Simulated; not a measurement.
Entries from a set of simulations; values are calculated unless marked as measured.

## Tc(0001) + 3 layers Pd(111) / 4.0 Å vacuum / Tc(0001) under bias

The cell holds 27 atoms: 24 Tc and 3 Pd. Its edges and angles: a = 2.740 Å, b = 2.740 Å, c = 73.135 Å, α = 90.0°, β = 90.0°, γ = 120.0°. It derives from Tc and Pd. Regions: left lead, 15 atoms (12 Tc and 3 Pd); right lead, 12 atoms (12 Tc). Vacuum lies along c.

| Quantity | Value |
| --- | --- |
| method | plane-wave DFT, PBE, PAW files; density and current solved under bias between two reservoirs (Landauer), atoms on ideal sites; PAW set dft+soft_1 (and 1 further level or step) |
| program | unnamed code |
| settings of one run | cutoff 500 eV, 8×8×1 k-mesh, Fermi-Dirac occupations, smearing width 0.1 eV, lead face Tc(0001), overlayer Pd(111), overlayer layers 3, gap 4 A, plane to plane, PAW set dft+soft 1 |
| cost | 1 run, 32 min in all on 4 threads of Arm Neoverse V1, shared host (the runs of this entry) |
| notes | The program’s warnings: xc potential rough in thin density. |
| conductance at 0 V | 1.9e14 S/m² |
| current density at -1 V | -1.34e14 A/m² |
| current density at -0.5 V | -5.70e13 A/m² |
| current density at 0.5 V | 8.32e13 A/m² |
| current density at 1 V | 1.91e14 A/m² |
| voltage drop at 1 V | 0.876 V |

The junction passes 1.9e14 A/m² at 1 V and has a conductance of 1.9e14 S/m² at 0 V. With 0.16 G0 per surface cell the junction lies between tunnelling and contact.

[Hosts, paths, dates, database ids (printed as entryN), source tags and the programs' standing remarks are cut or masked in the printed files.]
